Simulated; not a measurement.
# Simulated STM of 1 layer of NaI on W(100)

What would an STM show on 1 layer of NaI on W(100) at several biases?

Main program and level: unnamed code; plane-wave DFT, PBE-D3(BJ), built-in PAW, in the first sound run; inputs show where later runs differ.

This is a report of a sequence of runs, with most program output left out.

## Step 1: The structure

The cell holds 10 atoms: 8 W, 1 I and 1 Na. Its edges and angles: a = 4.575 Å, b = 4.575 Å, c = 24.340 Å, α = 90.0°, β = 90.0°, γ = 90.0°. Vacuum lies along c.

## Step 2: Relaxing the slab

The structure is relaxed first, because levels and dipoles at a surface follow the positions of the outer atoms.

File input.yaml:

```yaml
crystal:
  lattice:
    - [4.57498087, 0.0, 0.0]
    - [0.0, 4.57498087, 0.0]
    - [0.0, 0.0, 24.34]
  atoms:
    - { symbol: W, position: [0.0, 0.5, 0.3492193919] }
    - { symbol: W, position: [0.5, 0.0, 0.3492193919] }
    - { symbol: W, position: [0.0, 0.0, 0.4141331142] }
    - { symbol: W, position: [0.5, 0.5, 0.4141331142] }
    - { symbol: W, position: [0.0, 0.5, 0.4790468365] }
    - { symbol: W, position: [0.5, 0.0, 0.4790468365] }
    - { symbol: W, position: [0.0, 0.0, 0.5439605588] }
    - { symbol: W, position: [0.5, 0.5, 0.5439605588] }
    - { symbol: I, position: [0.5, 0.5, 0.6507806081] }
    - { symbol: Na, position: [0.0, 0.0, 0.6507806081] }
kpoints:
  mp_grid: { grid: [6, 6, 1] }
hamiltonian:
  xc: pbe
  dispersion: d3bj
scf:
  occupations: { method: fermi_dirac, width: 0.1 }
  convergence: { dr2_threshold: 1.0e-08 }
efield:
  axis: 3
  dipole_correction: true
  ramp_position: 0.97
  ramp_width: 0.06
relax:
  f_tol: 0.015
  max_steps: 90
  constraints: [{ sites: [0, 1, 2, 3] }]
output:
  write_potential: true
  write_density: true
  volumetric_format: npy
```

Launch:

```
$ dft run input.yaml --threads 4 --pin off --max-ram 6144MiB --backend cpu --events-out ev --progress --plain --runs-dir out
```

Run time: 63 s. Hardware: 4 threads of Arm Neoverse V1, shared host; peak memory 1.3 GiB; 4.1 min of CPU time.

Step by step:

```
step  energy less that of the first step (eV)  largest force component (eV/Å)
   1                                   0.0000                          4.4514
   2                                  -0.9369                          0.9502
   3                                  -1.0588                          0.2788
   4                                  -1.0768                          0.0766
   5                                  -1.0785                          0.0239
   6                                  -1.0786                          0.0016
```

The run keeps the 8 symmetry operations that it works with, so distortions that break them were not tested.

The atoms that moved most (Å):

```
atom     dx     dy      dz  length
Na10  0.000  0.000   0.256   0.256
  W7  0.000  0.000  -0.240   0.240
  I9  0.000  0.000   0.237   0.237
  W8  0.000  0.000  -0.125   0.125
  W5  0.000  0.000   0.046   0.046
  W6  0.000  0.000   0.046   0.046
```

Numbers from this step:

| Item | Value |
| --- | --- |
| energy at zero smearing | -92073.5542 eV |
| work function, upper face | 2.531 eV |
| work function, lower face | 4.134 eV |
| dipole along the normal | 0.1855 e·Å |
| step between the vacuum levels | -1.604 eV |

The relaxation took 6 steps and lowered the energy by 1.1 eV; the largest force on the free atoms ends at 0.0016 eV/Å.

The work function of the upper face is 2.53 eV.

## Step 3: Images and spectra

This step: plane-wave DFT, PBE-D3(BJ), built-in PAW; Tersoff-Hamann images.

In the Tersoff-Hamann model the current follows the density of the states between the Fermi level and the bias, at the tip's place. That density is a faint tail, so the mesh is dense, empty bands are added and converged tightly, and narrow windows give the spectrum.

File input.yaml:

```yaml
crystal:
  lattice:
    - [4.57498087, 0.0, 0.0]
    - [0.0, 4.57498087, 0.0]
    - [0.0, 0.0, 24.34]
  atoms:
    - { symbol: W, position: [0.0, 0.5, 0.3492193919] }
    - { symbol: W, position: [0.5, 0.0, 0.3492193919] }
    - { symbol: W, position: [0.0, 0.0, 0.4141331142] }
    - { symbol: W, position: [0.5, 0.5, 0.4141331142] }
    - { symbol: W, position: [0.0, 0.5, 0.4809437396] }
    - { symbol: W, position: [0.5, 0.0, 0.4809437396] }
    - { symbol: W, position: [0.0, 0.0, 0.5341145745] }
    - { symbol: W, position: [0.5, 0.5, 0.5388070956] }
    - { symbol: I, position: [0.5, 0.5, 0.6605095006] }
    - { symbol: Na, position: [0.0, 0.0, 0.6613081749] }
kpoints:
  mp_grid: { grid: [14, 14, 1] }
hamiltonian:
  xc: pbe
  dispersion: d3bj
scf:
  occupations: { method: fermi_dirac, width: 0.05 }
  convergence: { dr2_threshold: 1.0e-09 }
  n_extra_bands: 22
efield:
  axis: 3
  dipole_correction: true
  ramp_position: 0.97
  ramp_width: 0.06
output:
  band_densities:
    - { e_range: [-0.05, 0] }
    - { e_range: [-0.4, 0] }
    - { e_range: [-1.2, 0] }
    - { e_range: [0, 0.05] }
    - { e_range: [0, 0.4] }
    - { e_range: [0, 1.2] }
    - { e_range: [-2.0, -1.8] }
    - { e_range: [-1.8, -1.6] }
    - { e_range: [-1.6, -1.4] }
    - { e_range: [-1.4, -1.2] }
    - { e_range: [-1.2, -1.0] }
    - { e_range: [-1.0, -0.8] }
    - { e_range: [-0.8, -0.6] }
    - { e_range: [-0.6, -0.4] }
    - { e_range: [-0.4, -0.2] }
    - { e_range: [-0.2, 0.0] }
    - { e_range: [0.0, 0.2] }
    - { e_range: [0.2, 0.4] }
    - { e_range: [0.4, 0.6] }
    - { e_range: [0.6, 0.8] }
    - { e_range: [0.8, 1.0] }
    - { e_range: [1.0, 1.2] }
    - { e_range: [1.2, 1.4] }
    - { e_range: [1.4, 1.6] }
    - { e_range: [1.6, 1.8] }
    - { e_range: [1.8, 2.0] }
  band_residual_tolerance: 0.0001
  dos: { projected: true, e_range: [-5, 4] }
  write_potential: true
  write_density: true
  volumetric_format: npy
```

Elapsed: 72 s, on 4 threads; peak memory 2.3 GiB; 4.7 min of CPU time.

This step gave:

```yaml
energy_at_zero_smearing: -92073.5462 eV
work_function_upper_face: 2.544 eV
work_function_lower_face: 4.131 eV
dipole_along_the_normal: 0.1836 e·Å
decay_constant_at_minus_0p05_v: 0.7602 Å⁻¹
decay_constant_at_minus_0p4_v: 0.7968 Å⁻¹
decay_constant_at_minus_1p2_v: 0.8293 Å⁻¹
decay_constant_at_plus_0p05_v: 0.8042 Å⁻¹
decay_constant_at_plus_0p4_v: 0.7803 Å⁻¹
decay_constant_at_plus_1p2_v: 0.7251 Å⁻¹
step_between_the_vacuum_levels: -1.587 eV
```

Tip height over the top atom over a1 and a2. Constant current at the density 1.077e-06 e/Å^3, sample bias +0.05 V.

Values in Å, 16 rows by 16 columns:
```
3.48 3.47 3.47 3.47 3.47 3.47 3.46 3.46 3.46 3.46 3.46 3.47 3.47 3.47 3.47 3.47
3.47 3.47 3.48 3.48 3.48 3.48 3.48 3.48 3.48 3.48 3.48 3.48 3.48 3.48 3.48 3.47
3.47 3.47 3.48 3.49 3.50 3.51 3.51 3.51 3.51 3.51 3.51 3.51 3.50 3.49 3.48 3.47
3.46 3.47 3.48 3.50 3.52 3.52 3.53 3.53 3.53 3.53 3.53 3.52 3.52 3.50 3.48 3.47
3.46 3.47 3.48 3.51 3.52 3.54 3.54 3.54 3.54 3.54 3.54 3.54 3.52 3.51 3.48 3.47
3.45 3.46 3.48 3.51 3.53 3.54 3.55 3.55 3.55 3.55 3.55 3.54 3.53 3.51 3.48 3.46
3.45 3.46 3.48 3.51 3.53 3.54 3.55 3.55 3.55 3.55 3.55 3.54 3.53 3.51 3.48 3.46
3.45 3.46 3.48 3.51 3.53 3.54 3.55 3.55 3.55 3.55 3.55 3.54 3.53 3.51 3.48 3.46
3.45 3.46 3.48 3.51 3.53 3.54 3.55 3.55 3.55 3.55 3.55 3.54 3.53 3.51 3.48 3.46
3.45 3.46 3.48 3.51 3.53 3.54 3.55 3.55 3.55 3.55 3.55 3.54 3.53 3.51 3.48 3.46
3.46 3.47 3.48 3.51 3.52 3.54 3.54 3.54 3.54 3.54 3.54 3.54 3.52 3.51 3.48 3.47
3.46 3.47 3.48 3.50 3.52 3.52 3.53 3.53 3.53 3.53 3.53 3.52 3.52 3.50 3.48 3.47
3.47 3.47 3.48 3.49 3.50 3.51 3.51 3.51 3.51 3.51 3.51 3.51 3.50 3.49 3.48 3.47
3.47 3.47 3.48 3.48 3.48 3.48 3.48 3.48 3.48 3.48 3.48 3.48 3.48 3.48 3.48 3.47
3.48 3.47 3.47 3.47 3.47 3.47 3.46 3.46 3.46 3.46 3.46 3.47 3.47 3.47 3.47 3.47
3.48 3.48 3.47 3.47 3.46 3.46 3.45 3.45 3.45 3.45 3.45 3.46 3.46 3.47 3.47 3.48
```
Columns: a1 from 0 to 0.938; rows upwards: a2 from 0 to 0.938.

Tip height over the top atom over a1 and a2. Constant current at the density 1.253e-04 e/Å^3, sample bias +1.2 V.

Ten even steps from '_' (3.26 Å) to '@' (3.71 Å):
```
@@@@@@%%##**==------==**##%%@@@@
@@@@%%##**++==------==++**##%%@@
%%%%####**++==------==++**####%%
####****++==--::::::--==++****##
****++++==--::::..::::--==++++**
========--::::......::::--======
==------::::..______..::::------
--------::....______....::------
==------::::..______..::::------
========--::::......::::--======
****++++==--::::..::::--==++++**
####****++==--::::::--==++****##
%%%%####**++==------==++**####%%
@@@@%%##**++==------==++**##%%@@
@@@@@@%%##**==------==**##%%@@@@
@@@@@@%%##**====--====**##%%@@@@
```
Columns: a1 from 0 to 0.938; rows upwards: a2 from 0 to 0.938.

Tip height over the top atom over a1 and a2. Constant current at the density 3.985e-06 e/Å^3, sample bias -0.05 V.

Values in Å, 16 rows by 16 columns:
```
3.60 3.60 3.58 3.56 3.53 3.50 3.47 3.45 3.44 3.45 3.47 3.50 3.53 3.56 3.58 3.60
3.59 3.58 3.57 3.55 3.53 3.50 3.48 3.46 3.45 3.46 3.48 3.50 3.53 3.55 3.57 3.58
3.56 3.56 3.55 3.54 3.52 3.50 3.48 3.46 3.46 3.46 3.48 3.50 3.52 3.54 3.55 3.56
3.53 3.53 3.53 3.52 3.51 3.49 3.48 3.47 3.46 3.47 3.48 3.49 3.51 3.52 3.53 3.53
3.50 3.50 3.50 3.50 3.49 3.48 3.48 3.47 3.47 3.47 3.48 3.48 3.49 3.50 3.50 3.50
3.47 3.47 3.48 3.48 3.48 3.48 3.47 3.47 3.46 3.47 3.47 3.48 3.48 3.48 3.48 3.47
3.45 3.45 3.46 3.46 3.47 3.47 3.47 3.46 3.46 3.46 3.47 3.47 3.47 3.46 3.46 3.45
3.44 3.44 3.45 3.46 3.46 3.47 3.46 3.46 3.46 3.46 3.46 3.47 3.46 3.46 3.45 3.44
3.45 3.45 3.46 3.46 3.47 3.47 3.47 3.46 3.46 3.46 3.47 3.47 3.47 3.46 3.46 3.45
3.47 3.47 3.48 3.48 3.48 3.48 3.47 3.47 3.46 3.47 3.47 3.48 3.48 3.48 3.48 3.47
3.50 3.50 3.50 3.50 3.49 3.48 3.48 3.47 3.47 3.47 3.48 3.48 3.49 3.50 3.50 3.50
3.53 3.53 3.53 3.52 3.51 3.49 3.48 3.47 3.46 3.47 3.48 3.49 3.51 3.52 3.53 3.53
3.56 3.56 3.55 3.54 3.52 3.50 3.48 3.46 3.46 3.46 3.48 3.50 3.52 3.54 3.55 3.56
3.59 3.58 3.57 3.55 3.53 3.50 3.48 3.46 3.45 3.46 3.48 3.50 3.53 3.55 3.57 3.58
3.60 3.60 3.58 3.56 3.53 3.50 3.47 3.45 3.44 3.45 3.47 3.50 3.53 3.56 3.58 3.60
3.61 3.60 3.59 3.56 3.53 3.50 3.47 3.45 3.44 3.45 3.47 3.50 3.53 3.56 3.59 3.60
```
Columns: a1 from 0 to 0.938; rows upwards: a2 from 0 to 0.938.

Tip height over the top atom over a1 and a2. Constant current at the density 7.499e-05 e/Å^3, sample bias -1.2 V.

Ten even steps from '_' (3.45 Å) to '@' (3.60 Å):
```
________________________________
________......::::::......______
______..::------==------::..____
____..::--==++++++++++==--::..__
____..--==++**######**++==--..__
____..--++**%%%%%%%%%%**++--..__
____::--++##%%@@@@@@%%##++--::__
____::==++##%%@@@@@@%%##++==::__
____::--++##%%@@@@@@%%##++--::__
____..--++**%%%%%%%%%%**++--..__
____..--==++**######**++==--..__
____..::--==++++++++++==--::..__
______..::------==------::..____
________......::::::......______
________________________________
________________________________
```
Columns: a1 from 0 to 0.938; rows upwards: a2 from 0 to 0.938.

Density over a1 and a2. Constant height 3.5 Å over the top atom, sample bias +0.05 V.

Ten even steps from '_' (0.99 × 1e-6 e/Å³) to '@' (1.17 × 1e-6 e/Å³):
```
::::::::......______......::::::
::::::::------------------::::::
..::::--==++++++++++++++==--::::
....--==**####%%%%%%####**==--..
__..--++##%%@@@@@@@@@@%%##++--..
__..--++##@@@@@@@@@@@@@@##++--..
____--++%%@@@@@@@@@@@@@@%%++--__
____--++%%@@@@@@@@@@@@@@%%++--__
____--++%%@@@@@@@@@@@@@@%%++--__
__..--++##@@@@@@@@@@@@@@##++--..
__..--++##%%@@@@@@@@@@%%##++--..
....--==**####%%%%%%####**==--..
..::::--==++++++++++++++==--::::
::::::::------------------::::::
::::::::......______......::::::
::::::....______________....::::
```
Columns: a1 from 0 to 0.938; rows upwards: a2 from 0 to 0.938.

Local density of states 4 A over the top atom against energy, zero at the Fermi level; values in e/(Å³ eV):

```
energy (eV)  mean over the cell  over I (atom 9)  over Na (atom 10)
      -1.90              1.7e-6           2.8e-6             9.4e-7
      -1.70              1.6e-6           3.2e-6             8.8e-7
      -1.50              2.4e-6           4.4e-6             1.5e-6
      -1.30              3.3e-6           6.2e-6             2.0e-6
      -1.10              2.5e-6           3.9e-6             1.9e-6
      -0.90              2.8e-6           3.1e-6             2.3e-6
      -0.70              4.5e-6           7.1e-6             3.4e-6
      -0.50              1.3e-5           1.5e-5             1.1e-5
      -0.30              8.8e-5           9.7e-5             8.5e-5
      -0.10              5.3e-5           6.1e-5             5.1e-5
      -0.03              3.8e-5           3.5e-5             4.3e-5
       0.03              9.7e-6           1.0e-5             9.6e-6
       0.10              4.2e-5           3.7e-5             4.7e-5
       0.30              3.6e-5           3.1e-5             3.9e-5
       0.50              6.0e-5           4.8e-5             6.4e-5
       0.70              4.0e-5           4.0e-5             5.2e-5
       0.90              4.0e-5           2.0e-5             8.5e-5
       1.10              8.6e-5           6.8e-5             1.1e-4
       1.30             0.00162          0.00154            0.00172
       1.50             0.00533          0.00513            0.00562
       1.70             0.00397          0.00391            0.00416
       1.90             0.00145          0.00144            0.00153
```

States from -0.05 to 0 eV. Planar mean of the window's density against height over the top atom:

```
height over the top atom (Å)  planar mean of the window's density (e/Å³)
                        1.50                                      8.9e-5
                        1.75                                      5.8e-5
                        2.00                                      3.9e-5
                        2.25                                      2.6e-5
                        2.50                                      1.8e-5
                        2.75                                      1.2e-5
                        3.00                                      8.4e-6
                        3.25                                      5.8e-6
                        3.50                                      4.0e-6
                        3.75                                      2.7e-6
                        4.00                                      1.9e-6
                        4.25                                      1.3e-6
                        4.50                                      8.7e-7
                        4.75                                      5.9e-7
                        5.00                                      4.0e-7
                        5.25                                      2.7e-7
                        5.50                                      1.8e-7
                        5.75                                      1.2e-7
                        6.00                                      8.1e-8
                        6.25                                      5.5e-8
                        6.50                                      3.7e-8
                        6.75                                      2.5e-8
```

Projected DOS per atom over height of the atomic layer and energy from the Fermi level. Layers: W2 W2 W2 W2 NaI from below.

Values in states/eV, 22 rows by 5 columns, each cell a mean:
```
0.99 2.10 1.71 1.38 0.33
1.11 1.37 1.78 1.32 0.40
1.13 1.47 1.70 1.35 0.29
1.15 1.10 1.00 0.73 0.28
2.14 1.03 0.84 0.79 0.32
0.94 0.60 0.39 0.54 0.07
1.27 0.65 0.50 1.05 0.32
1.19 0.49 0.37 1.05 0.14
2.28 0.81 0.55 1.96 0.13
2.85 1.15 0.72 2.56 0.16
1.57 0.57 0.52 1.11 0.04
0.93 0.59 0.63 0.73 0.03
1.28 0.92 0.88 1.21 0.06
1.09 0.89 0.86 0.94 0.04
1.26 1.10 1.33 1.03 0.05
1.45 1.93 2.14 1.88 0.11
0.50 1.05 0.91 0.53 0.07
0.66 1.27 1.28 0.80 0.67
1.21 1.30 1.21 0.94 1.65
0.50 0.78 0.95 0.72 1.39
0.33 0.80 0.94 0.59 1.63
0.33 0.87 1.08 0.86 1.59
```
Columns: height of the atomic layer (Å) from 8.5 to 16.1 (not evenly spaced); rows upwards: energy from the Fermi level (eV) from -4.97 to 3.15.

Band density in the ca plane at fractional y = 0.000, with atoms of W and Na within 0.2 Å of it.

Values in units of 1e-2 Å⁻³, 7 rows by 16 columns, each cell a mean:
```
0.0 0.0 0.2 0.4 0.3 0.5 1.3 0.7 0.1 0.0 0.0 0.0 0.0 0.0 0.0 0.0
0.1 0.2 0.3 0.2 0.1 0.4 0.3 0.3 0.1 0.0 0.0 0.0 0.0 0.0 0.0 0.0
0.1 0.8 0.9 0.1 0.3 0.4 0.1 0.1 0.0 0.0 0.0 0.0 0.0 0.0 0.0 0.0
0.1 0.8 0.9 0.1 0.3 0.3 0.1 0.0 0.0 0.0 0.0 0.0 0.0 0.0 0.0 0.0
0.1 0.6 0.7 0.1 0.2 0.4 0.2 0.1 0.0 0.0 0.0 0.0 0.0 0.0 0.0 0.0
0.1 0.1 0.3 0.3 0.1 0.5 0.6 0.5 0.1 0.0 0.0 0.0 0.0 0.0 0.0 0.0
0.0 0.0 0.2 0.4 0.3 0.5 1.4 0.6 0.1 0.0 0.0 0.0 0.0 0.0 0.0 0.0
```
Columns run along c (16.0 Å, from fractional 0.27 to 0.93 of the cell), rows up along a (4.6 Å). Atoms in or near the plane, at fractional coordinates: W at (0.35, 0.50), W at (0.41, 0.00), W at (0.48, 0.50), W at (0.53, 0.00), Na at (0.66, 0.00).

Band density in the ca plane at fractional y = 0.000, with atoms of W and Na within 0.2 Å of it.

Ten steps, logarithmic in the rise over the least value, from '0' (0.00 Å⁻³) to '9' (0.22 Å⁻³), each cell a mean:
```
12223456777765689999875422310100000000000000
22334567777753589999765421001100000000000000
23456677654433578766654321111000000000000000
34578887643355677654443221111000000000000000
34689998642467676433322111010000000000000000
34678888532356665332221100000000000000000000
34689998632367665433222110000000000000000000
34679998643467676544332211111000000000000000
23567777644444677665544321111000000000000000
23445567766643578888765421001100000000000000
22333457777754689999875421100100000000000000
12223456777765689989876423310100000000000000
```
Columns run along c (16.0 Å, from fractional 0.27 to 0.93 of the cell), rows up along a (4.6 Å). Atoms in or near the plane, at fractional coordinates: W at (0.35, 0.50), W at (0.41, 0.00), W at (0.48, 0.50), W at (0.53, 0.00), Na at (0.66, 0.00).

Band density in the ca plane at fractional y = 0.000, with atoms of W and Na within 0.2 Å of it.

Values in Å⁻³, 7 rows by 16 columns, each cell a mean:
```
0.01 0.03 0.08 0.15 0.08 0.13 0.30 0.15 0.02 0.00 0.00 0.00 0.00 0.00 0.00 0.00
0.02 0.09 0.14 0.08 0.04 0.09 0.16 0.06 0.01 0.00 0.00 0.00 0.00 0.00 0.00 0.00
0.04 0.25 0.28 0.05 0.08 0.12 0.06 0.03 0.01 0.00 0.00 0.00 0.00 0.00 0.00 0.00
0.05 0.24 0.25 0.06 0.07 0.11 0.04 0.02 0.00 0.00 0.00 0.00 0.00 0.00 0.00 0.00
0.03 0.21 0.25 0.05 0.07 0.11 0.08 0.03 0.01 0.00 0.00 0.00 0.00 0.00 0.00 0.00
0.02 0.06 0.11 0.11 0.05 0.10 0.23 0.09 0.02 0.00 0.00 0.00 0.00 0.00 0.00 0.00
0.01 0.03 0.07 0.14 0.08 0.14 0.27 0.17 0.03 0.01 0.00 0.00 0.00 0.00 0.00 0.00
```
Columns run along c (16.0 Å, from fractional 0.27 to 0.93 of the cell), rows up along a (4.6 Å). Atoms in or near the plane, at fractional coordinates: W at (0.35, 0.50), W at (0.41, 0.00), W at (0.48, 0.50), W at (0.53, 0.00), Na at (0.66, 0.00).

By hand: a state at energy E under a flat barrier decays with κ = 0.512 √(barrier in eV) Å⁻¹. For the window at +0.05 V the mean barrier is 2.54 − (+0.03) = 2.52 eV, so κ = 0.81 Å⁻¹ for states at the zone centre; the fit gives 0.80 Å⁻¹. The two agree.

Over the biases and setpoints the corrugation runs from 0.10 to 0.45 Å.

## Step 4: Another functional: hamiltonian.xc = "lda"

This step: plane-wave DFT, LDA, built-in PAW; Tersoff-Hamann images, but for the change named below.

The geometry is kept and the functional is LDA; other changes against the main runs: but for the change named below files and no dispersion term, which doesn't act on the electrons.

input.yaml, the sections that differ from step 3:

```yaml
hamiltonian:
  xc: lda
output:
  band_densities: [{ e_range: [-0.4, 0] }, { e_range: [0, 0.4] }]
  write_potential: true
  write_density: true
  volumetric_format: npy
# crystal, kpoints, scf, efield: as in step 3
```

It took 68 s on 4 threads; peak memory 2.3 GiB; 4.4 min of CPU time.

Numbers from this step:

```yaml
energy_at_zero_smearing: -89851.3390 eV
work_function_upper_face: 2.852 eV
work_function_lower_face: 4.418 eV
dipole_along_the_normal: 0.1811 e·Å
decay_constant_at_minus_0p4_v: 0.8673 Å⁻¹
decay_constant_at_plus_0p4_v: 0.8525 Å⁻¹
step_between_the_vacuum_levels: -1.566 eV
```

Tip height over the top atom over a1 and a2. Constant current at the density 5.353e-05 e/Å^3, sample bias -0.4 V.

Ten even steps from '0' (3.46 Å) to '9' (3.58 Å):
```
0000000000000000
0011111111111110
0011223333322110
0012344555443210
0012456777654210
0013467888764310
0013578999875310
0013578999875310
0013578999875310
0013467888764310
0012456777654210
0012344555443210
0011223333322110
0011111111111110
0000000000000000
0000000000000000
```
Columns: a1 from 0 to 0.938; rows upwards: a2 from 0 to 0.938.

Tip height over the top atom over a1 and a2. Constant current at the density 2.784e-05 e/Å^3, sample bias +0.4 V.

Ten even steps from '0' (3.36 Å) to '9' (3.58 Å):
```
9998876666678899
9998776666677899
9888766555667888
8877665444566778
7776654333456677
7666543212345666
6665432000234566
6665431000134566
6665432000234566
7666543212345666
7776654333456677
8877665444566778
9888766555667888
9998776666677899
9998876666678899
9999877666778999
```
Columns: a1 from 0 to 0.938; rows upwards: a2 from 0 to 0.938.

The work function comes to 2.85 eV, +0.31 eV from the first level.

(Continued in part 2 of 2.)

[Logs are printed without paths, hosts, clocks, repeated set-up lines and the standing remarks that a program may print on its own settings, such as how far it seeks lower states.]

[Hosts, paths, dates, database ids (printed as entryN), source tags and the programs' standing remarks are cut or masked in the printed files.]
